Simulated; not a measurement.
## Na (Im-3m): ballistic conductance

Is Na (Im-3m) a good ballistic conductor?

Main program and level: unnamed code; plane-wave DFT, PBE, PAW files; ballistic transport by layer matching (Landauer), zero bias.

## 1. Starting point

It takes space group Im-3m (No. 229, cubic). Conventional cell: a = 4.291 Å, b = 4.291 Å, c = 4.291 Å, α = 90.00°, β = 90.00°, γ = 90.00°. Na has 8 Na at 3.72 Å nearest.

## 2. The bulk crystal

A single point of the primitive cell comes first: the pressure and the density of states show where the cell and the Fermi level stand, and the states by energy give velocity sums over the whole Fermi surface.

input.yaml reads:

```yaml
crystal:
  lattice:
    - [-2.1453, 2.1453, 2.1453]
    - [2.1453, -2.1453, 2.1453]
    - [2.1453, 2.1453, -2.1453]
  atoms:
    - { symbol: Na, position: [0.0, 0.0, 0.0] }
hamiltonian:
  xc: pbe
scf:
  occupations: { method: fermi_dirac, width: 0.1 }
kpoints:
  mp_grid: { grid: [13, 13, 13] }
output:
  states_by_energy: { minimum_broadening: 0.025 }
  dos: { projected: false, e_range: [-8, 6], de: 0.05 }
  forces: true
  stress: true
```

Command:

```bash
dft run input.yaml --threads 4 --pin off --max-ram 14336MiB --backend cpu --events-out ev --progress --plain --runs-dir out
```

Numbers of over 12 decimals in the logs are rounded to 6 here.

The program printed:

```text
Engine: dft, aarch64-unknown-linux-gnu
Pseudopotentials: kind: paw
Pseudopotential: Na, paw, valence charge 9, recommended cutoff 420 eV (normal), Na.paw
Functional definition: PBE
  parameter kappa = 0.804
  parameter beta = 0.066725
  exchange = pbe_x(kappa = kappa, mu = beta*pi^2/3)
  correlation = pbe_c(beta = beta)
Crystal: 1 atoms, lattice volume = 39.493 Å³
Basis set: ecut = 420 eV, 767 PW (Γ), exchange–correlation on 50×50×50 points (8 copies of the dense FFT grid, shifted against one another)
Bands: 9, of which v1, the nominal top of the filled ones, is band 5 counted from 1 (4 counted from 0)
Symmetry: 48 space group operations
Space group: Im-3m (ITA 229), of the structure as read, at distance tolerance 3.4e-5 Å
k-points: 84 of 2197
Non-local potential: Na, projectors of the file, l = 0: 3, l = 1: 2, l = 2: 1
PAW form: soft (Blöchl's): semilocal exchange-correlation on the pseudo side does not see the compensation charge
PAW one-centre angular grid: Na, 110 points (default); XC on 64 Gauss nodes
Initial density: superposition of atomic densities (neutral atoms: chi_scale 0, normalization atom), corrected by the library's trained network
Initial wavefunctions: pseudopotential atomic-orbital guess
Functional: x = pbe(κ = 0.804, μ = 0.219515), c = pbe(β = 0.066725)
SCF iter   1: F=—  HF=-1486.420119 eV  |F-HF|=—  |Δ(HF+E_count)|=         —  Δρ=4.82e-4  dr2=4.40e-5  ethr=1.77e-3  ⟨swp⟩=4.9  Hψ=4819  notcnv=0
preconditioner: auto → Kerker (q_TF=auto, 2.132 Å⁻¹)  [metal: Δε(μ)=0.091 eV  Ē_g=7.577 eV  σ=0.100 eV  W_gap=0.22  n_scr=12 (ndim 8)  ℏωp=5.9 eV  f_vac=0.000  D(μ)=0.52/eV (n_scr^D=0)]
SCF iter   2: F=—  HF=-1486.419993 eV  |F-HF|=—  |Δ(HF+E_count)|=   1.26e-4  Δρ=1.44e-4  dr2=5.69e-6  ethr=4.89e-7  ⟨swp⟩=2.1  Hψ=1834  notcnv=0
SCF iter   3: F=—  HF=-1486.420012 eV  |F-HF|=—  |Δ(HF+E_count)|=   1.91e-5  Δρ=7.74e-5  dr2=2.35e-6  ethr=6.32e-8  ⟨swp⟩=2.5  Hψ=1064  notcnv=0
SCF iter   4: F=—  HF=-1486.420018 eV  |F-HF|=—  |Δ(HF+E_count)|=   6.42e-6  Δρ=2.75e-5  dr2=2.76e-7  ethr=2.61e-8  ⟨swp⟩=2.6  Hψ=1152  notcnv=0
iter 5 did not close the SCF: its close was put off for the readings that it lacked (scf_convergence_deferred on its scf_iter line)
SCF iter   5: F=-1486.420018 eV  HF=-1486.420018 eV  |F-HF|=2.32e-8  |Δ(HF+E_count)|=   6.08e-8  Δρ=9.61e-6  dr2=1.89e-8  ethr=3.06e-9  ⟨swp⟩=2.0  Hψ=1057  notcnv=0
SCF iter   6: F=-1486.420018 eV  HF=-1486.420018 eV  |F-HF|=9.32e-10  |Δ(HF+E_count)|=   9.89e-9  Δρ=2.26e-6  dr2=1.11e-9  ethr=2.10e-10  ⟨swp⟩=2.0  Hψ=2386  notcnv=0
SCF 1 converged in 6 iterations: F = -1486.420018 eV  dr2 = 1.11e-9
  greatest PAW one-centre occupation: 0.999 electrons in one spin orbital (limit 2), on the Na atom at site 0 (counted from 0), in its partial waves of l = 0
NSCF: frozen V_eff on 8 k-points
SCF converged after 6 iterations
Free energy (F): -1486.420018 eV
Harris-Foulkes:  -1486.420018 eV  (|F-HF|=9.32e-10)
Internal energy: -1486.403261 eV  (E = F + TS)
E sigma→0 (E₀):  -1486.411640 eV
Entropy (-TS):   -0.016758 eV (-16.758 meV/atom)
Fermi energy:    1.494108 eV
--- Per-component energies (eV) ---
  E_band       = -243.805765
  E_kinetic    = 120.027451
  E_local      = -1461.031531  (includes V_loc(G=0)·N_el)
  E_nonlocal   = 115.064181
  E_hartree    = 535.609473
  E_xc         = -38.255677
  E_vxc        = -49.150132  (∫ρ·V_xc dr)
  E_paw        = -263.166328  (= ΣΔE_a)
  E_vpaw       = -39.935996  (= ΣTr[D̂ρ^β])
  E_aug_tail   = -0.000037  (compensation charges beyond the density's cutoff)
  E_ewald      = -494.650794
  E_smearing   = -0.016758  (= −TS)
  E_closure    = 0.000000  (closes the sum)
  Σ components = -1486.420018   (vs F -1486.420018, Δ=0.00e0)
--- Forces (eV/Å), atoms counted from 1 ---
  atom   1  Na     0.00000000     0.00000000    -0.00000000
  max |Σ_I F_I| component: 2.52e-32 eV/Å
--- Stress (GPa, compression-positive) ---
       -0.439985      -0.000000       0.000000
       -0.000000      -0.439985       0.000000
        0.000000       0.000000      -0.439985
  P = ⅓ Tr σ = -0.4400 GPa (-4.400 kbar)
--- Band table (eV; the first three rows and the last of 84) ---
  k-point 0: bands = ["-51.5683", "-23.4747", "-23.4747", "-23.4747", "-1.6666", "12.8039", "12.8039", "12.8039", "13.7698"]
  k-point 1: bands = ["-51.5682", "-23.4763", "-23.4752", "-23.4747", "-1.5670", "11.5031", "12.1876", "12.3815", "12.9774"]
  k-point 2: bands = ["-51.5680", "-23.4808", "-23.4768", "-23.4747", "-1.2692", "9.5585", "11.3187", "11.7128", "12.1222"]
  k-point 83: bands = ["-51.5657", "-23.4953", "-23.4951", "-23.4951", "5.0339", "5.9445", "6.2030", "6.2030", "6.8955"]
```

It took 9.5 s on 4 threads of Arm Neoverse V2, shared host; peak memory 0.64 GiB.

The column dr2 measures how far the density is from self-consistency, as an energy; F and HF (Harris–Foulkes) agree once it is small.

This step gave:

- free energy: -1486.4200 eV
- energy at zero smearing: -1486.4116 eV
- Fermi energy: 1.494 eV
- pressure: -0.4400 GPa

The density of states has structure finer than the step of the table below, so its rows give means over 0.25 eV, whole bins alone (the curve runs from -8 to 5.35 eV). Peaks (eV: height): 0.600: 0.679, 1.900: 0.669, 2.300: 0.885, 4.700: 0.866.

Cut short of the highest computed levels, where the bands run out. The density of states by energy, zero at the Fermi level; means over each step:

energy (eV), density of states (states/eV a cell) and a bar:
```
    -3.50      0.000 
    -3.25      0.002 
    -3.00      0.086 ###
    -2.75      0.158 ######
    -2.50      0.207 #######
    -2.25      0.245 #########
    -2.00      0.281 ##########
    -1.75      0.310 ###########
    -1.50      0.342 ############
    -1.25      0.367 #############
    -1.00      0.393 ##############
    -0.75      0.420 ###############
    -0.50      0.442 ################
    -0.25      0.467 ################
     0.00      0.496 ##################
     0.25      0.534 ###################
     0.50      0.624 ######################
     0.75      0.630 ######################
     1.00      0.546 ###################
     1.25      0.489 #################
     1.50      0.494 #################
     1.75      0.559 ####################
     2.00      0.600 #####################
     2.25      0.776 ###########################
     2.50      0.709 #########################
     2.75      0.642 #######################
     3.00      0.638 ######################
     3.25      0.692 ########################
     3.50      0.729 ##########################
     3.75      0.720 #########################
     4.00      0.721 #########################
     4.25      0.746 ##########################
     4.50      0.786 ############################
     4.75      0.850 ##############################
     5.00      0.838 ##############################
```

The pressure of -0.44 GPa shows that this functional would shrink the cell, by an amount that the stiffness sets; the lattice is kept as given.

## 3. Current along the normal of (100)

The cell is set up so that its first two vectors span the (100) plane. A perfect crystal passes every channel, so the count of right-moving states at the Fermi level is the result. The mesh across the current, 18×18, is finer than the density's, because channels open and close sharply across the zone. Energies from -0.27 to 0.27 eV in steps of 0.036 eV cover the slope of the Fermi function at 300 K, so the program can form a conductance.

System of this step: Na. Symmetry: Im-3m, No. 229, cubic system. The conventional cell has a = 4.291 Å, b = 4.291 Å, c = 4.291 Å, α = 90.00°, β = 90.00°, γ = 90.00°. Nearest to Na lie 8 Na at 3.72 Å. built on the (1 0 0) plane.

input.yaml reads:

```yaml
crystal:
  lattice:
    - [4.2906, 0.0, 0.0]
    - [0.0, 4.2906, 0.0]
    - [0.0, 0.0, 4.2906]
  atoms:
    - { symbol: Na, position: [0.0, 0.0, 0.0] }
    - { symbol: Na, position: [0.5, 0.5, 0.5] }
hamiltonian:
  xc: pbe
scf:
  occupations: { method: fermi_dirac, width: 0.1 }
kpoints:
  mp_grid: { grid: [9, 9, 9] }
output:
  transmission:
    leads: [[0, 0]]
    kmesh: [18, 18]
    e_range: [-0.27, 0.27]
    de: 0.036
```

The program printed:

```text
[...]
Crystal: 2 atoms, lattice volume = 78.987 Å³
Basis set: ecut = 420 eV, 1551 PW (Γ)
Bands: 13, of which v1, the nominal top of the filled ones, is band 9 counted from 1 (8 counted from 0)
Symmetry: 96 space group operations
[...]
k-points: 35 of 729
[...]
SCF iter   1: F=—  HF=-2972.844189 eV  |F-HF|=—  |Δ(HF+E_count)|=         —  Δρ=5.37e-4  dr2=1.02e-4  ethr=1.77e-3  ⟨swp⟩=4.2  Hψ=2301  notcnv=0
[...]
SCF iter   6: F=-2972.843631 eV  HF=-2972.843631 eV  |F-HF|=1.40e-8  |Δ(HF+E_count)|=   4.80e-8  Δρ=5.06e-6  dr2=9.08e-9  ethr=3.65e-10  ⟨swp⟩=1.0  Hψ=1264  notcnv=0
SCF 1 converged in 6 iterations: F = -2972.843631 eV  dr2 = 9.08e-9
[...]
transmission: 36 of 330 steps passed
transmission: 66 of 330 steps passed
[...]
transmission: 330 of 330 steps passed
SCF converged after 6 iterations
Free energy (F): -2972.843631 eV
[...]
Internal energy: -2972.814967 eV  (E = F + TS)
E sigma→0 (E₀):  -2972.829299 eV
Entropy (-TS):   -0.028665 eV (-14.332 meV/atom)
Fermi energy:    1.467013 eV
[...]
--- Band table (eV; the first three rows and the last of 35) ---
  k-point 0: bands = [... 5 lower, -23.4744, -23.4744, -23.4744, -1.6666, 5.8963, 5.8963, 6.1607, 6.1607]
  k-point 1: bands = [... 5 lower, -23.4755, -23.4750, -23.4750, -1.5626, 4.5932, 5.9968, 6.2490, 6.2490]
  k-point 2: bands = [... 5 lower, -23.4786, -23.4767, -23.4767, -1.2521, 3.2094, 6.2983, 6.5144, 6.5144]
  k-point 34: bands = [... 5 lower, -23.4856, -23.4856, -23.4833, 3.0831, 3.7573, 3.7573, 4.4754, 4.6012]
--- Transmission ---
  basis      : 161 plane waves across, 6 finite elements along
  points     : 55, standing for a mesh of 18 x 18
  filling    : by the input's occupations and mesh, since the crystals that have channels conduct as metals do. If one of these is a semiconductor, that mesh has misplaced its level
  energies   : 16 from -0.270000 to 0.270000 eV about the Fermi level, 0.036000 eV apart; the leads are filled to 0.000000 eV, and channels, transmission and decay are at 0.018000 eV
  crystal 0  : Na2, at the sites [0, 0], period 4.2906 Å: whole cells are its period
    offset         : up to 0.0000 Å between an atom of the period and one for which it stands
    filled         : 19.6 meV under the level at which it is neutral
    channels       : 1.188272e0 a spin
    conductance    : 5.0414e14 S/m² at 300 K; may be off by some 0.0 % by where its bands' edges are placed, 4.9 % from the k-mesh, 0.9 % from the distance to neutral
    slowest decay  : 0.1436 /Å at (0.4444, 0.4444)
```

Wall time 49 s (4 threads); peak memory 0.46 GiB; 3.1 min of CPU time.

Numbers from this step:

```
free energy                                : -2972.8436 eV
energy at zero smearing                    : -2972.8293 eV
Fermi energy                               : 1.467 eV
cell area                                  : 18.41 Å²
ballistic conductance of the lead          : 5.04e14 S/m²
estimated errors of the lead's conductance : 0, 4.9, 0.9 % (band edges, k-mesh, distance from neutral)
lead conductance per cell                  : 1.198 G₀
```

Per spin. The open channels, zone mean, lead by energy, zero at the Fermi level:

```
energy (eV)  open channels, zone mean, lead
     -0.270                            1.10
     -0.234                            1.10
     -0.198                            1.10
     -0.162                            1.15
     -0.126                            1.15
     -0.090                            1.15
     -0.054                            1.16
     -0.018                            1.19
      0.018                            1.19
      0.054                            1.24
      0.090                            1.24
      0.126                            1.25
      0.162                            1.30
      0.198                            1.30
      0.234                            1.30
      0.270                            1.30
```

Open channels over k1 and k2. At -0.0180 eV from the Fermi level (the log's summary may quote the solved energy on the other side of it).

Ten even steps from '0' (0.00) to '9' (2.00):
```
005559999999995550
055555559995555555
955555555555555555
955555555555555555
995555555555555559
995555555555555559
995555555555555559
999555555555555599
999555555555555599
999555555555555599
995555555555555559
995555555555555559
995555555555555559
955555555555555555
955555555555555555
055555559995555555
005559999999995550
000999999999999900
```
Columns: k1 (b1) from -0.5 to 0.444; rows upwards: k2 (b2) from -0.5 to 0.444.

K parallel (0, 0); listed up to 1.5 Å⁻¹. Table of Im kz of the slowest decaying states by energy, zero at the Fermi level:

```
energy (eV)  decay 1 (Å⁻¹)  decay 2 (Å⁻¹)  decay 3 (Å⁻¹)
     -0.270           1.11           1.17           1.24
     -0.234           1.11           1.17           1.24
     -0.198           1.10           1.17           1.23
     -0.162           1.10           1.16           1.23
     -0.126           1.10           1.16           1.22
     -0.090           1.09           1.16           1.22
     -0.054           1.09           1.15           1.21
     -0.018           1.08           1.15           1.21
      0.018           1.08           1.15           1.20
      0.054           1.07           1.15           1.20
      0.090           1.07           1.14           1.19
      0.126           1.06           1.14           1.19
      0.162           1.06           1.14           1.18
      0.198           1.06           1.13           1.18
      0.234           1.05           1.13           1.17
      0.270           1.05           1.13           1.17
```

The program's largest error estimate for it is 4.9 %, from the k-mesh.

By hand: G/A = G0 N/A = 7.748×10⁻⁵ S × 1.198 / 18.41×10⁻²⁰ m² = 0.504×10¹⁵ S/m², with N the thermal mean of the channels per spin.

## 4. Current along the normal of (110)

The cell is set up so that its first two vectors span the (110) plane. A perfect crystal passes every channel, so the count of right-moving states at the Fermi level is the result.

This run holds the same structure in another cell (a 4.291 → 3.716 Å, b 4.291 → 3.716 Å, c 4.291 → 6.068 Å, γ 90.0 → 109.5°).

input.yaml reads:

```yaml
crystal:
  lattice:
    - [3.7157685975, 0.0, 0.0]
    - [-1.2385895325, 3.5032602301, 0.0]
    - [0.0, 0.0, 6.0678247107]
  atoms:
    - { symbol: Na, position: [0.0, 0.0, 0.0] }
    - { symbol: Na, position: [0.5, 0.5, 0.5] }
hamiltonian:
  xc: pbe
scf:
  occupations: { method: fermi_dirac, width: 0.1 }
kpoints:
  mp_grid: { grid: [11, 11, 7] }
output:
  transmission:
    leads: [[0, 0]]
    kmesh: [20, 20]
    e_range: [-0.27, 0.27]
    de: 0.036
```

The program printed:

```text
[...]
Crystal: 2 atoms, lattice volume = 78.987 Å³
Basis set: ecut = 420 eV, 1525 PW (Γ)
Bands: 13, of which v1, the nominal top of the filled ones, is band 9 counted from 1 (8 counted from 0)
Symmetry: 16 space group operations
[...]
k-points: 144 of 847
[...]
SCF iter   1: F=—  HF=-2972.841772 eV  |F-HF|=—  |Δ(HF+E_count)|=         —  Δρ=5.40e-4  dr2=1.03e-4  ethr=1.77e-3  ⟨swp⟩=4.2  Hψ=9394  notcnv=0
[...]
SCF iter   6: F=-2972.841217 eV  HF=-2972.841217 eV  |F-HF|=1.39e-8  |Δ(HF+E_count)|=   4.83e-8  Δρ=5.06e-6  dr2=9.07e-9  ethr=3.70e-10  ⟨swp⟩=1.0  Hψ=5189  notcnv=0
SCF 1 converged in 6 iterations: F = -2972.841217 eV  dr2 = 9.07e-9
[...]
transmission: 96 of 888 steps passed
transmission: 184 of 888 steps passed
[...]
transmission: 888 of 888 steps passed
SCF converged after 6 iterations
Free energy (F): -2972.841217 eV
[...]
Internal energy: -2972.809638 eV  (E = F + TS)
E sigma→0 (E₀):  -2972.825427 eV
Entropy (-TS):   -0.031579 eV (-15.789 meV/atom)
Fermi energy:    1.487714 eV
[...]
--- Band table (eV; the first three rows and the last of 144) ---
  k-point 0: bands = [... 5 lower, -23.4746, -23.4745, -23.4744, -1.6666, 2.2183, 2.6278, 9.4270, 10.2079]
  k-point 1: bands = [... 5 lower, -23.4750, -23.4746, -23.4745, -1.5807, 1.3432, 3.6497, 9.5087, 10.2728]
  k-point 2: bands = [... 5 lower, -23.4764, -23.4745, -23.4745, -1.3238, 0.4425, 4.9912, 9.7536, 9.8328]
  k-point 143: bands = [... 5 lower, -23.4883, -23.4871, -23.4825, 2.4222, 2.9766, 3.9196, 4.4587, 6.8480]
--- Transmission ---
  basis      : 117 plane waves across, 8 finite elements along
  points     : 111, standing for a mesh of 20 x 20
[...]
crystal 0  : Na2, at the sites [0, 0], period 6.0678 Å: whole cells are its period
[...]
filled         : 7.6 meV over the level at which it is neutral
    channels       : 8.625000e-1 a spin
[...]
slowest decay  : 0.1862 /Å at (0.4500, 0.2000)
```

It took 45 s on 4 threads; peak memory 0.4 GiB; 2.8 min of CPU time.

This step gave:

- free energy: -2972.8412 eV
- energy at zero smearing: -2972.8254 eV
- Fermi energy: 1.488 eV
- cell area: 13.02 Å²
- ballistic conductance of the lead: 5.10e14 S/m²
- estimated errors of the lead's conductance: 0, 6.2, 0.2 % (band edges, k-mesh, distance from neutral)
- lead conductance per cell: 0.8567 G₀

Per spin. Table of open channels, zone mean, lead by energy, zero at the Fermi level:

```
energy (eV)  open channels, zone mean, lead
     -0.270                           0.777
     -0.234                           0.787
     -0.198                           0.802
     -0.162                           0.823
     -0.126                           0.833
     -0.090                           0.833
     -0.054                           0.843
     -0.018                           0.853
      0.018                           0.863
      0.054                           0.863
      0.090                           0.863
      0.126                           0.863
      0.162                           0.907
      0.198                           0.917
      0.234                           0.938
      0.270                           0.938
```

Open channels over k1 and k2. At -0.0180 eV from the Fermi level (the log's summary may quote the solved energy on the other side of it).

Ten even steps from '0' (0.00) to '9' (2.00):
```
00555555555550000000
05555555555555500000
05555555555555550000
55555555555555555000
55555555555555555500
55555555555555555550
55555555555555555550
55555555555555555555
55555555555555555555
95555555555555555555
55555555555555555555
55555555555555555555
50555555555555555555
50555555555555555555
50055555555555555555
50005555555555555555
00000555555555555555
00000055555555555555
00000000555555555550
00005555559555555000
```
Columns: k1 (b1) from -0.5 to 0.45; rows upwards: k2 (b2) from -0.5 to 0.45.

K parallel (0, 0); listed up to 1.5 Å⁻¹. Im kz of the slowest decaying states against energy, zero at the Fermi level:

```
energy (eV)  decay 1 (Å⁻¹)  decay 2 (Å⁻¹)
     -0.270           1.45           1.47
     -0.234           1.45           1.47
     -0.198           1.45           1.47
     -0.162           1.45           1.46
     -0.126           1.44           1.46
     -0.090           1.44           1.46
     -0.054           1.44           1.45
     -0.018           1.44           1.45
      0.018           1.44           1.45
      0.054           1.43           1.44
      0.090           1.43           1.44
      0.126           1.43           1.44
      0.162           1.43           1.43
      0.198           1.42           1.43
      0.234           1.42           1.43
      0.270           1.42           1.42
```

The ballistic conductance of the lead is 5.1e14 S/m², 1.2 % over the 5.0e14 S/m² of the last finished run, within the error estimates, leads' steps apart, of 4.9 and 6.2 %.

(Part 1 of 3 ends here.)

[Logs are printed without paths, hosts, clocks, repeated set-up lines and the standing remarks that a program may print on its own settings, such as how far it seeks lower states.]

[Hosts, paths, dates, database ids (printed as entryN), source tags and the programs' standing remarks are cut or masked in the printed files.]
